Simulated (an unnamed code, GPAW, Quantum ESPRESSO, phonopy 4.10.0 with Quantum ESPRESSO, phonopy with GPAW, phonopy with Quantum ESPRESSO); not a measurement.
## Bi3Os (Pm-3m): frozen phonons in the unit cell

Wanted: relaxed cell and Γ modes of Bi3Os (Pm-3m), from more than one program.

Main program and level: Quantum ESPRESSO 7.5; DFT PBE, plane waves, GBRV ultrasoft pseudopotentials (first level).

The structure was built from a prototype and need not be the compound's stable phase.

### Step 1. The starting structure

The structure is cubic, space group Pm-3m (No. 221). The conventional cell has a = 4.685 Å, b = 4.685 Å, c = 4.685 Å, α = 90.00°, β = 90.00°, γ = 90.00°. Os has 12 Bi at 3.31 Å nearest. Nearest to Bi lie 4 Os at 3.31 Å and 8 Bi at 3.31 Å. Farther neighbours are not listed.

### Step 2. A probe with smearing

A cheap run with smearing and empty bands tells whether the crystal has a gap, which sets the smearing width and the k meshes later on.

This step: DFT PBE, scalar-relativistic, plane waves, PAW; PAW set soft_1 (unnamed code).

Contents of input.yaml:

```yaml
crystal:
  lattice:
    - [4.68475519, 0.0, 0.0]
    - [0.0, 4.68475519, 0.0]
    - [0.0, 0.0, 4.68475519]
  atoms:
    - { symbol: Os, position: [0.0, 0.0, 0.0] }
    - { symbol: Bi, position: [0.0, 0.5, 0.5] }
    - { symbol: Bi, position: [0.5, 0.0, 0.5] }
    - { symbol: Bi, position: [0.5, 0.5, 0.0] }
kpoints:
  mp_grid: { grid: [4, 4, 4] }
hamiltonian:
  xc: pbe
  pseudopotentials: { kind: paw, paw: { folder: soft_1 } }
scf:
  occupations: { method: gaussian, width: 0.1 }
output:
  forces: true
  stress: true
  eigenvalues: true
```

On the command line:

```bash
> dft run input.yaml --threads 4 --pin off --max-ram 9216MiB --backend cpu --events-out ev --progress --plain --runs-dir out
```

Numbers of over 12 decimals in the logs are rounded to 6 here.

The log of the run:

```text
Engine: dft, aarch64-unknown-linux-gnu
Pseudopotentials: kind: paw
Pseudopotential: Os, paw, valence charge 16, recommended cutoff 420 eV (normal), soft_1/Os.paw
Pseudopotential: Bi, paw, valence charge 15, recommended cutoff 420 eV (normal), soft_1/Bi.paw
Functional definition: PBE
  parameter kappa = 0.804
  parameter beta = 0.066725
  exchange = pbe_x(kappa = kappa, mu = beta*pi^2/3)
  correlation = pbe_c(beta = beta)
Crystal: 4 atoms, lattice volume = 102.816 Å³
Basis set: ecut = 420 eV, 2007 PW (Γ), exchange–correlation on 64×64×64 points (8 copies of the dense FFT grid, shifted against one another)
Bands: 37, of which v1, the nominal top of the filled ones, is band 31 counted from 1 (30 counted from 0)
Symmetry: 48 space group operations
Space group: Pm-3m (ITA 221), of the structure as read, at distance tolerance 4.7e-5 Å
k-points: 10 of 64
[...]
Σ components = -48580.073701   (vs F -48580.073701, Δ=0.00e0)
--- Forces (eV/Å), atoms counted from 1 ---
  atom   1  Os    -0.00000000     0.00000000     0.00000000
  atom   2  Bi     0.00000000     0.00000000     0.00000000
  atom   3  Bi     0.00000000    -0.00000000    -0.00000000
  atom   4  Bi     0.00000000    -0.00000000     0.00000000
  max |Σ_I F_I| component: 6.52e-29 eV/Å
--- Stress (GPa, compression-positive) ---
       -1.168077       0.000000       0.000000
        0.000000      -1.168077       0.000000
       -0.000000       0.000000      -1.168077
  P = ⅓ Tr σ = -1.1681 GPa (-11.681 kbar)
--- Band table (eV; the first three rows and the last of 10) ---
  k-point 0: bands = [... 27 lower, 13.3448, 13.3448, 13.4755, 13.4755, 15.3041, 15.3041, 15.3041, 17.3162, ... 2 higher]
  k-point 1: bands = [... 27 lower, 13.0224, 13.3533, 13.5627, 14.6194, 15.2992, 15.2992, 15.8032, 16.3406, ... 2 higher]
  k-point 2: bands = [... 27 lower, 12.9820, 13.3619, 13.7093, 13.7379, 14.4059, 14.4059, 16.8478, 18.1456, ... 2 higher]
  k-point 9: bands = [... 27 lower, 13.7770, 13.7770, 13.9783, 13.9783, 13.9783, 18.7612, 18.7612, 19.2296, ... 2 higher]
[key lines of the parts left out:]
SCF converged after 7 iterations
Free energy (F): -48580.073701 eV
Fermi energy:    14.015201 eV
```

Wall time 0.59 s (4 threads of Arm Neoverse V2, shared host); peak memory 0.37 GiB.

Worked out from the results:

```
pressure          : -1.168 GPa
volume per atom   : 25.70 Å³
gap on the k-mesh : 0 eV
```

No gap opens on this mesh, so smearing is kept; the start stands at -1.2 GPa.

### Step 3. Relaxing the cell, Quantum ESPRESSO PBE

A level has its own equilibrium cell, which is sought here; levels that aren't relaxed below take the first one's cell. Plane waves with GBRV ultrasoft potentials: the basis doesn't move with the atoms and converges with the cutoff.

This step: DFT PBE, plane waves, GBRV ultrasoft pseudopotentials (Quantum ESPRESSO 7.5).

Contents of relax.py:

```python
import os
import numpy as np
from ase.io import read, write
from ase.calculators.espresso import Espresso, EspressoProfile
from ase.constraints import FixSymmetry
from ase.optimize import BFGS
from ase.filters import FrechetCellFilter

def calculator(label):
    return Espresso(profile=EspressoProfile(command='mpirun -n 4 pw.x -nk 4', pseudo_dir=os.path.abspath('pseudo')), directory=label,
                    pseudopotentials={'Os': 'Os.upf', 'Bi': 'Bi.upf'}, kpts=(10, 10, 10),
                    input_data=dict(ecutwfc=54.0, ecutrho=324.0, occupations='smearing', smearing='fd', degauss=0.00735, conv_thr=1e-10,
                                    mixing_beta=0.7, electron_maxstep=200, tprnfor=True, tstress=True, disk_io='none'))

atoms = read('POSCAR')
atoms.set_constraint(FixSymmetry(atoms, symprec=1e-3))
atoms.calc = calculator('relax')
opt = BFGS(FrechetCellFilter(atoms), trajectory='relax.traj')
if not opt.run(fmax=0.002, steps=80):
    raise RuntimeError('relaxation not converged')
print('cell', atoms.cell.cellpar().round(4), 'volume per atom', round(atoms.get_volume() / len(atoms), 4))
```

Contents of POSCAR:

```
Os Bi
 1.0000000000000000
     4.6847551899999997    0.0000000000000000    0.0000000000000000
     0.0000000000000000    4.6847551899999997    0.0000000000000000
     0.0000000000000000    0.0000000000000000    4.6847551899999997
 Os  Bi 
   1   3
Direct
  0.0000000000000000  0.0000000000000000  0.0000000000000000
  0.0000000000000000  0.5000000000000000  0.5000000000000000
  0.5000000000000000  0.0000000000000000  0.5000000000000000
  0.5000000000000000  0.5000000000000000  0.0000000000000000
```

On the command line:

```bash
> python relax.py
```

The log of the run:

```text
[clock times left out]
Step          Energy          fmax
BFGS:    0   -10260.472940        0.109930
BFGS:    1   -10260.473344        0.094974
BFGS:    2   -10260.474171        0.001427
cell [ 4.6713  4.6713  4.6713 90.     90.     90.    ] volume per atom 25.4824
```

Hardware: 4 MPI ranks.

Relaxation path:

```
step  energy less that of the first step (eV)  volume (Å³)
   1                                   0.0000       102.82
   2                                  -0.0004       102.69
   3                                  -0.0012       101.93
```

```
conventional cell, symmetrised  before  after  change
                         a (Å)   4.685  4.671  -0.3 %
                         b (Å)   4.685  4.671  -0.3 %
                         c (Å)   4.685  4.671  -0.3 %
              volume (Å³/atom)   25.70  25.48  -0.9 %
```

Final coordinates:

```xyz
4
Lattice="4.6713 0.0000 0.0000 0.0000 4.6713 0.0000 0.0000 0.0000 4.6713" Properties=species:S:1:pos:R:3 pbc="T T T"
Os    0.0000    0.0000    0.0000
Bi    0.0000    2.3356    2.3356
Bi    2.3356    0.0000    2.3356
Bi    2.3356    2.3356    0.0000
```

Numbers from this step:

```yaml
volume_per_atom: 25.48 Å³
```

The cutoff is raised for this step, since the stress converges more slowly than the forces and a low one would shrink the cell.

### Step 4. Forces on displaced atoms, Quantum ESPRESSO PBE (own cell)

At the zone centre all cells move alike, so single atoms of the unit cell are moved, by 0.03 Å along the few directions that symmetry leaves unlike.

Contents of forces.py:

```python
import os
import numpy as np
from ase.io import read, write
from ase.calculators.espresso import Espresso, EspressoProfile
from glob import glob

def calculator(label):
    return Espresso(profile=EspressoProfile(command='mpirun -n 4 pw.x -nk 4', pseudo_dir=os.path.abspath('pseudo')), directory=label,
                    pseudopotentials={'Os': 'Os.upf', 'Bi': 'Bi.upf'}, kpts=(10, 10, 10),
                    input_data=dict(ecutwfc=40.0, ecutrho=240.0, occupations='smearing', smearing='fd', degauss=0.00735, conv_thr=1e-10,
                                    mixing_beta=0.7, electron_maxstep=200, tprnfor=True, tstress=False, disk_io='none'))

forces = []
for name in sorted(glob('POSCAR-*')):
    atoms = read(name, format='vasp')
    atoms.calc = calculator(name.replace('POSCAR', 'disp'))
    forces.append(atoms.get_forces())
    print(name, 'energy', round(atoms.get_potential_energy(), 6), 'eV  largest force', round(float(abs(forces[-1]).max()), 5), 'eV/A', flush=True)
np.save('forces.npy', np.array(forces))
```

Contents of POSCAR:

```
Os Bi
 1.0000000000000000
     4.6712560000000005    0.0000000000000000    0.0000000000000000
     0.0000000000000000    4.6712560000000005    0.0000000000000000
     0.0000000000000000    0.0000000000000000    4.6712560000000005
 Os  Bi 
   1   3
Direct
  0.0000000000000000  0.0000000000000000  0.0000000000000000
  0.0000000000000000  0.5000000000000000  0.5000000000000000
  0.5000000000000000  0.0000000000000000  0.5000000000000000
  0.5000000000000000  0.5000000000000000  0.0000000000000000
```

Contents of displace.py:

```python
import phonopy
from phonopy.interface.calculator import read_crystal_structure, write_supercells_with_displacements

cell, info = read_crystal_structure('POSCAR', interface_mode='vasp')
ph = phonopy.Phonopy(cell, supercell_matrix=[1, 1, 1], primitive_matrix='P')
ph.generate_displacements(distance=0.03)
write_supercells_with_displacements('vasp', ph.supercell, ph.supercells_with_displacements)
ph.save('phonopy_disp.yaml')
print(len(ph.supercells_with_displacements), 'displaced supercells of', len(ph.supercell), 'atoms')
```

On the command line:

```bash
> python displace.py
> python forces.py
```

The log of the run:

```text
POSCAR-001 energy -10260.412133 eV  largest force 0.08246 eV/A
POSCAR-002 energy -10260.409279 eV  largest force 0.13458 eV/A
```

The largest force components lie between 0.082 and 0.13 eV/Å. The forces are taken at 40 Ry, well under the cutoff of the relaxation, so they carry a larger basis error.

### Step 5. From forces to phonons, Quantum ESPRESSO PBE (own cell)

Forces over shifts give the constants, symmetry fills in the rest, and the drift of the forces is removed so that the acoustic modes vanish at Γ.

Contents of phonons.py:

```python
import numpy as np
import phonopy

ph = phonopy.load('phonopy_disp.yaml', produce_fc=False, is_nac=False)
f = np.load('forces.npy')
ph.forces = f - f.mean(axis=1, keepdims=True)
ph.produce_force_constants()
ph.symmetrize_force_constants()
ph.run_qpoints([[0, 0, 0]])
print('THz', np.round(ph.qpoints.frequencies[0], 3))
ph.set_irreps([0, 0, 0], degeneracy_tolerance=0.05)
ph.show_irreps()
```

On the command line:

```bash
> python phonons.py
```

The log of the run:

```text
THz [-2.166 -2.166 -2.166 -0.64  -0.64  -0.64  -0.     0.     0.     3.309
  3.309  3.309]

-------------------------------
  Irreducible representations
-------------------------------
q-point: [0. 0. 0.]
Point group: m-3m
Point group at q-point: m-3m

Original rotation matrices:

     1         2         3         4         5         6
 --------  --------  --------  --------  --------  --------
  1  0  0  -1  0  0   0 -1  0   0  1  0  -1  0  0   1  0  0
  0  1  0   0 -1  0   1  0  0  -1  0  0   0 -1  0   0  1  0
  0  0  1   0  0 -1   0  0  1   0  0 -1   0  0  1   0  0 -1

     7         8         9        10        11        12
 --------  --------  --------  --------  --------  --------
  0  1  0   0 -1  0   1  0  0  -1  0  0   0 -1  0   0  1  0
 -1  0  0   1  0  0   0 -1  0   0  1  0  -1  0  0   1  0  0
  0  0  1   0  0 -1   0  0 -1   0  0  1   0  0 -1   0  0  1

    13        14        15        16        17        18
 --------  --------  --------  --------  --------  --------
 -1  0  0   1  0  0   0  1  0   0 -1  0   0  0  1   0  0 -1
  0  1  0   0 -1  0   1  0  0  -1  0  0   1  0  0  -1  0  0
  0  0 -1   0  0  1   0  0 -1   0  0  1   0  1  0   0 -1  0

    19        20        21        22        23        24
 --------  --------  --------  --------  --------  --------
  0  0  1   0  0 -1   0  0  1   0  0 -1   0  0  1   0  0 -1
  0 -1  0   0  1  0  -1  0  0   1  0  0   0  1  0   0 -1  0
  1  0  0  -1  0  0   0 -1  0   0  1  0  -1  0  0   1  0  0

    25        26        27        28        29        30
 --------  --------  --------  --------  --------  --------
  0  0 -1   0  0  1   0  0 -1   0  0  1   0  0 -1   0  0  1
  1  0  0  -1  0  0   0 -1  0   0  1  0  -1  0  0   1  0  0
  0 -1  0   0  1  0  -1  0  0   1  0  0   0  1  0   0 -1  0

    31        32        33        34        35        36
 --------  --------  --------  --------  --------  --------
  0  0 -1   0  0  1   0  1  0   0 -1  0   1  0  0  -1  0  0
[...]
37        38        39        40        41        42
 --------  --------  --------  --------  --------  --------
[...]
43        44        45        46        47        48
 --------  --------  --------  --------  --------  --------
[...]
Transformation matrix:

 1.000  0.000  0.000
 0.000  1.000  0.000
 0.000  0.000  1.000

Rotation matrices after transformation matrix:

     E         i        C4        S4       C4^2       sgh
 --------  --------  --------  --------  --------  --------
[...]
C4        S4       C4^2       sgh       C2        sgd
 --------  --------  --------  --------  --------  --------
[...]
C4^2       sgh       C2        sgd       C3        S6
 --------  --------  --------  --------  --------  --------
[...]
C2        sgd       C3        S6        C4        S4
 --------  --------  --------  --------  --------  --------
[...]
C3        S6        C2        sgd       C3        S6
 --------  --------  --------  --------  --------  --------
[...]
C4        S4        C3        S6        C4        S4
 --------  --------  --------  --------  --------  --------
[...]
0  1  0   0 -1  0   0  0  1   0  0 -1   0  0  1   0  0 -1
  1  0  0  -1  0  0   1  0  0  -1  0  0   0 -1  0   0  1  0

    C3        S6        C2        sgd       C3        S6
 --------  --------  --------  --------  --------  --------
  0 -1  0   0  1  0  -1  0  0   1  0  0   0 -1  0   0  1  0
  0  0  1   0  0 -1   0  0  1   0  0 -1   0  0 -1   0  0  1
 -1  0  0   1  0  0   0  1  0   0 -1  0   1  0  0  -1  0  0

    C2        sgd       C3        S6        C4        S4
 --------  --------  --------  --------  --------  --------
 -1  0  0   1  0  0   0  1  0   0 -1  0   1  0  0  -1  0  0
  0  0 -1   0  0  1   0  0 -1   0  0  1   0  0 -1   0  0  1
  0 -1  0   0  1  0  -1  0  0   1  0  0   0  1  0   0 -1  0

Character table:

  1 (  -2.166): T1u
    ( 3,   0.0) ( 3, 180.0) ( 1,   0.0) ( 1, 180.0) ( 1, 180.0) ( 1,   0.0)
    ( 1,   0.0) ( 1, 180.0) ( 1, 180.0) ( 1,   0.0) ( 1, 180.0) ( 1,   0.0)
    ( 1, 180.0) ( 1,   0.0) ( 1, 180.0) ( 1,   0.0) ( 0,   0.0) ( 0,   0.0)
    ( 1, 180.0) ( 1,   0.0) ( 0,   0.0) ( 0,   0.0) ( 1,   0.0) ( 1, 180.0)
    ( 0,   0.0) ( 0,   0.0) ( 1, 180.0) ( 1,   0.0) ( 0,   0.0) ( 0,   0.0)
    ( 1,   0.0) ( 1, 180.0) ( 0,   0.0) ( 0,   0.0) ( 1,   0.0) ( 1, 180.0)
    ( 0,   0.0) ( 0,   0.0) ( 1, 180.0) ( 1,   0.0) ( 0,   0.0) ( 0,   0.0)
    ( 1, 180.0) ( 1,   0.0) ( 0,   0.0) ( 0,   0.0) ( 1,   0.0) ( 1, 180.0)

  4 (  -0.640): T2u
    ( 3,   0.0) ( 3, 180.0) ( 1, 180.0) ( 1,   0.0) ( 1, 180.0) ( 1,   0.0)
    ( 1, 180.0) ( 1,   0.0) ( 1, 180.0) ( 1,   0.0) ( 1,   0.0) ( 1, 180.0)
    ( 1, 180.0) ( 1,   0.0) ( 1,   0.0) ( 1, 180.0) ( 0,   0.0) ( 0,   0.0)
    ( 1,   0.0) ( 1, 180.0) ( 0,   0.0) ( 0,   0.0) ( 1, 180.0) ( 1,   0.0)
    ( 0,   0.0) ( 0,   0.0) ( 1,   0.0) ( 1, 180.0) ( 0,   0.0) ( 0,   0.0)
    ( 1, 180.0) ( 1,   0.0) ( 0,   0.0) ( 0,   0.0) ( 1, 180.0) ( 1,   0.0)
    ( 0,   0.0) ( 0,   0.0) ( 1,   0.0) ( 1, 180.0) ( 0,   0.0) ( 0,   0.0)
    ( 1,   0.0) ( 1, 180.0) ( 0,   0.0) ( 0,   0.0) ( 1, 180.0) ( 1,   0.0)

  7 (  -0.000): T1u
[...]
10 (   3.309): T1u
    ( 3,   0.0) ( 3, 180.0) ( 1,   0.0) ( 1, 180.0) ( 1, 180.0) ( 1,   0.0)
    ( 1,   0.0) ( 1, 180.0) ( 1, 180.0) ( 1,   0.0) ( 1, 180.0) ( 1,   0.0)
    ( 1, 180.0) ( 1,   0.0) ( 1, 180.0) ( 1,   0.0) ( 0,   0.0) ( 0,   0.0)
    ( 1, 180.0) ( 1,   0.0) ( 0,   0.0) ( 0,   0.0) ( 1,   0.0) ( 1, 180.0)
    ( 0,   0.0) ( 0,   0.0) ( 1, 180.0) ( 1,   0.0) ( 0,   0.0) ( 0,   0.0)
    ( 1,   0.0) ( 1, 180.0) ( 0,   0.0) ( 0,   0.0) ( 1,   0.0) ( 1, 180.0)
    ( 0,   0.0) ( 0,   0.0) ( 1, 180.0) ( 1,   0.0) ( 0,   0.0) ( 0,   0.0)
    ( 1, 180.0) ( 1,   0.0) ( 0,   0.0) ( 0,   0.0) ( 1,   0.0) ( 1, 180.0)
```

Numbers from this step:

```
highest optical zone-centre mode (no LO-TO term) : 110.4 cm⁻¹
lowest optical zone-centre mode                  : -72.27 cm⁻¹
```

No LO-TO term; unit eigenvectors of the mass-weighted matrix. The modes at Γ (shares of kinetic energy by element, %) (negative means imaginary):

```
mode  frequency (cm⁻¹)  symmetry  Os %  Bi %
   1             -72.3       T1u    76    24
   2             -72.3       T1u    76    24
   3             -72.3       T1u    76    24
   4             -21.3       T2u     0   100
   5             -21.3       T2u     0   100
   6             -21.3       T2u     0   100
   7               0.0       T1u    23    77
   8               0.0       T1u    23    77
   9               0.0       T1u    23    77
  10             110.4       T1u     0   100
  11             110.4       T1u     0   100
  12             110.4       T1u     0   100
```

Displacements in mode 3 (-72.3 cm⁻¹), the largest set to 1:
```
Os1  1.00  0.00  0.00
Bi2 -0.24  0.00  0.00
Bi3 -0.34  0.00  0.00
Bi4 -0.34  0.00  0.00
```

Displacements in mode 10 (110.4 cm⁻¹), the largest set to 1:
```
Os1 -0.08  0.00  0.00
Bi2  1.00  0.00  0.00
Bi3 -0.46  0.00  0.00
Bi4 -0.46  0.00  0.00
```

The lowest optical mode at Γ is imaginary, 72i cm⁻¹.

### Step 6. Relaxing the cell, GPAW PBE

A level has its own equilibrium cell, which is sought here; levels that aren't relaxed below take the first one's cell. Plane waves don't move with the atoms and converge with the cutoff; the PAW setups add fixed atomic parts.

This step: DFT PBE, scalar-relativistic, plane waves, GPAW PAW setups (GPAW 26.7.0).

Contents of relax.py:

```python
import os
import numpy as np
from ase.io import read, write
from gpaw import GPAW, PW, FermiDirac
from ase.constraints import FixSymmetry
from ase.optimize import BFGS
from ase.filters import FrechetCellFilter

def calculator(label):
    return GPAW(mode=PW(650), xc='PBE', kpts={'size': (10, 10, 10), 'gamma': True}, occupations=FermiDirac(0.1),
                convergence={'forces': 1e-4, 'density': 1e-7}, maxiter=200, txt=label + '.txt')

atoms = read('POSCAR')
atoms.set_constraint(FixSymmetry(atoms, symprec=1e-3))
atoms.calc = calculator('relax')
opt = BFGS(FrechetCellFilter(atoms), trajectory='relax.traj')
if not opt.run(fmax=0.002, steps=80):
    raise RuntimeError('relaxation not converged')
print('cell', atoms.cell.cellpar().round(4), 'volume per atom', round(atoms.get_volume() / len(atoms), 4))
```

POSCAR is that of step 4.

On the command line:

```bash
> mpirun -n 4 gpaw python relax.py
```

The log of the run:

```text
[clock times left out]
Step          Energy          fmax
BFGS:    0      -21.506595        0.011019
BFGS:    1      -21.506596        0.009501
BFGS:    2      -21.506596        0.000031
cell [ 4.6699  4.6699  4.6699 90.     90.     90.    ] volume per atom 25.4606
cell [ 4.6699  4.6699  4.6699 90.     90.     90.    ] volume per atom 25.4606
cell [ 4.6699  4.6699  4.6699 90.     90.     90.    ] volume per atom 25.4606
cell [ 4.6699  4.6699  4.6699 90.     90.     90.    ] volume per atom 25.4606
```

Little changed from the start: no atom moved by 0.005 Å and no cell edge by 0.1 %.

Worked out from the results:

```yaml
volume_per_atom: 25.46 Å³
```

Its volume is 0.1 % below that of the first level. The cutoff is raised for this step, since the stress converges more slowly than the forces and a low one would shrink the cell.

### Step 7. Displaced cells, GPAW PBE (own cell)

Contents of forces.py:

```python
import os
import numpy as np
from ase.io import read, write
from gpaw import GPAW, PW, FermiDirac
from glob import glob
from ase.parallel import parprint, world

def calculator(label):
    return GPAW(mode=PW(500), xc='PBE', kpts={'size': (10, 10, 10), 'gamma': True}, occupations=FermiDirac(0.1),
                convergence={'forces': 1e-4, 'density': 1e-7}, maxiter=200, txt=label + '.txt')

forces = []
for name in sorted(glob('POSCAR-*')):
    atoms = read(name, format='vasp')
    atoms.calc = calculator(name.replace('POSCAR', 'disp'))
    forces.append(atoms.get_forces())
    parprint(name, 'energy', round(atoms.get_potential_energy(), 6), 'eV  largest force', round(float(abs(forces[-1]).max()), 5), 'eV/A', flush=True)
if world.rank == 0:
    np.save('forces.npy', np.array(forces))
```

Contents of POSCAR:

```
Os Bi
 1.0000000000000000
     4.6699219999999997    0.0000000000000000    0.0000000000000000
     0.0000000000000000    4.6699219999999997    0.0000000000000000
     0.0000000000000000    0.0000000000000000    4.6699219999999997
 Os  Bi 
   1   3
Direct
  0.0000000000000000  0.0000000000000000  0.0000000000000000
  0.0000000000000000  0.5000000000000000  0.5000000000000000
  0.5000000000000000  0.0000000000000000  0.5000000000000000
  0.5000000000000000  0.5000000000000000  0.0000000000000000
```

displace.py is that of step 4.

On the command line:

```bash
> python displace.py
> mpirun -n 4 gpaw python forces.py
```

The log of the run:

```text
POSCAR-001 energy -21.435352 eV  largest force 0.0865 eV/A
POSCAR-002 energy -21.432455 eV  largest force 0.13456 eV/A
```

Numbers from this step:

```
net force left over, by displaced cell : 1.10e-4, 3.00e-5 eV/Å
```

The largest force components lie between 0.086 and 0.13 eV/Å.

(Continued in part 2 of 2.)

[Host names and launcher messages were left out of these logs when they were recorded.]

[Logs are printed without paths, hosts, clocks, repeated set-up lines and the standing remarks that a program may print on its own settings, such as how far it seeks lower states.]

[Hosts, paths, dates, database ids (printed as entryN), source tags and the programs' standing remarks are cut or masked in the printed files.]
